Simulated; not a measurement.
Records of electronic-structure calculations.

```
! title: (CdSe)1(MgSe)2 [001] superlattice, started as zinc blende: the cell at rest
! method: DFT LDA, scalar-relativistic, plane waves, PAW
! program: unnamed code
! settings of one run: cutoff 420 eV, 8×8×8 k-mesh, fixed occupations
! cost: 3 runs, 88 s in all on 4 threads of Arm Neoverse V1, shared host (the runs of this entry)
! notes: The structure was built from a prototype and need not be the compound’s stable phase. The starting cell was built on a prototype and not taken from a measurement, so the phase need not exist.
! space group after relaxation (within 0.01 Å): I-4m2
! lattice constant a: 4.196 Å
! lattice constant b: 4.196 Å
! lattice constant c: 17.638 Å
! volume per atom: 25.9 Å³
! gap on the k-mesh: 1.71 eV
CELL_PARAMETERS angstrom
2.96729 2.96729 0.00000
-2.96729 2.96729 0.00000
2.96729 0.00000 8.81891
ATOMIC_POSITIONS crystal
Cd 0.00000 0.00000 0.00000
Mg 0.33189 0.66811 0.33621
Mg 0.66811 0.33189 0.66379
Se 0.41309 0.08691 0.17383
Se 0.75000 0.75000 0.50000
Se 0.08691 0.41309 0.82617
```

[Logs are printed without paths, hosts, clocks, repeated set-up lines and the standing remarks that a program may print on its own settings, such as how far it seeks lower states.]

[Hosts, paths, dates, database ids (printed as entryN), source tags and the programs' standing remarks are cut or masked in the printed files.]
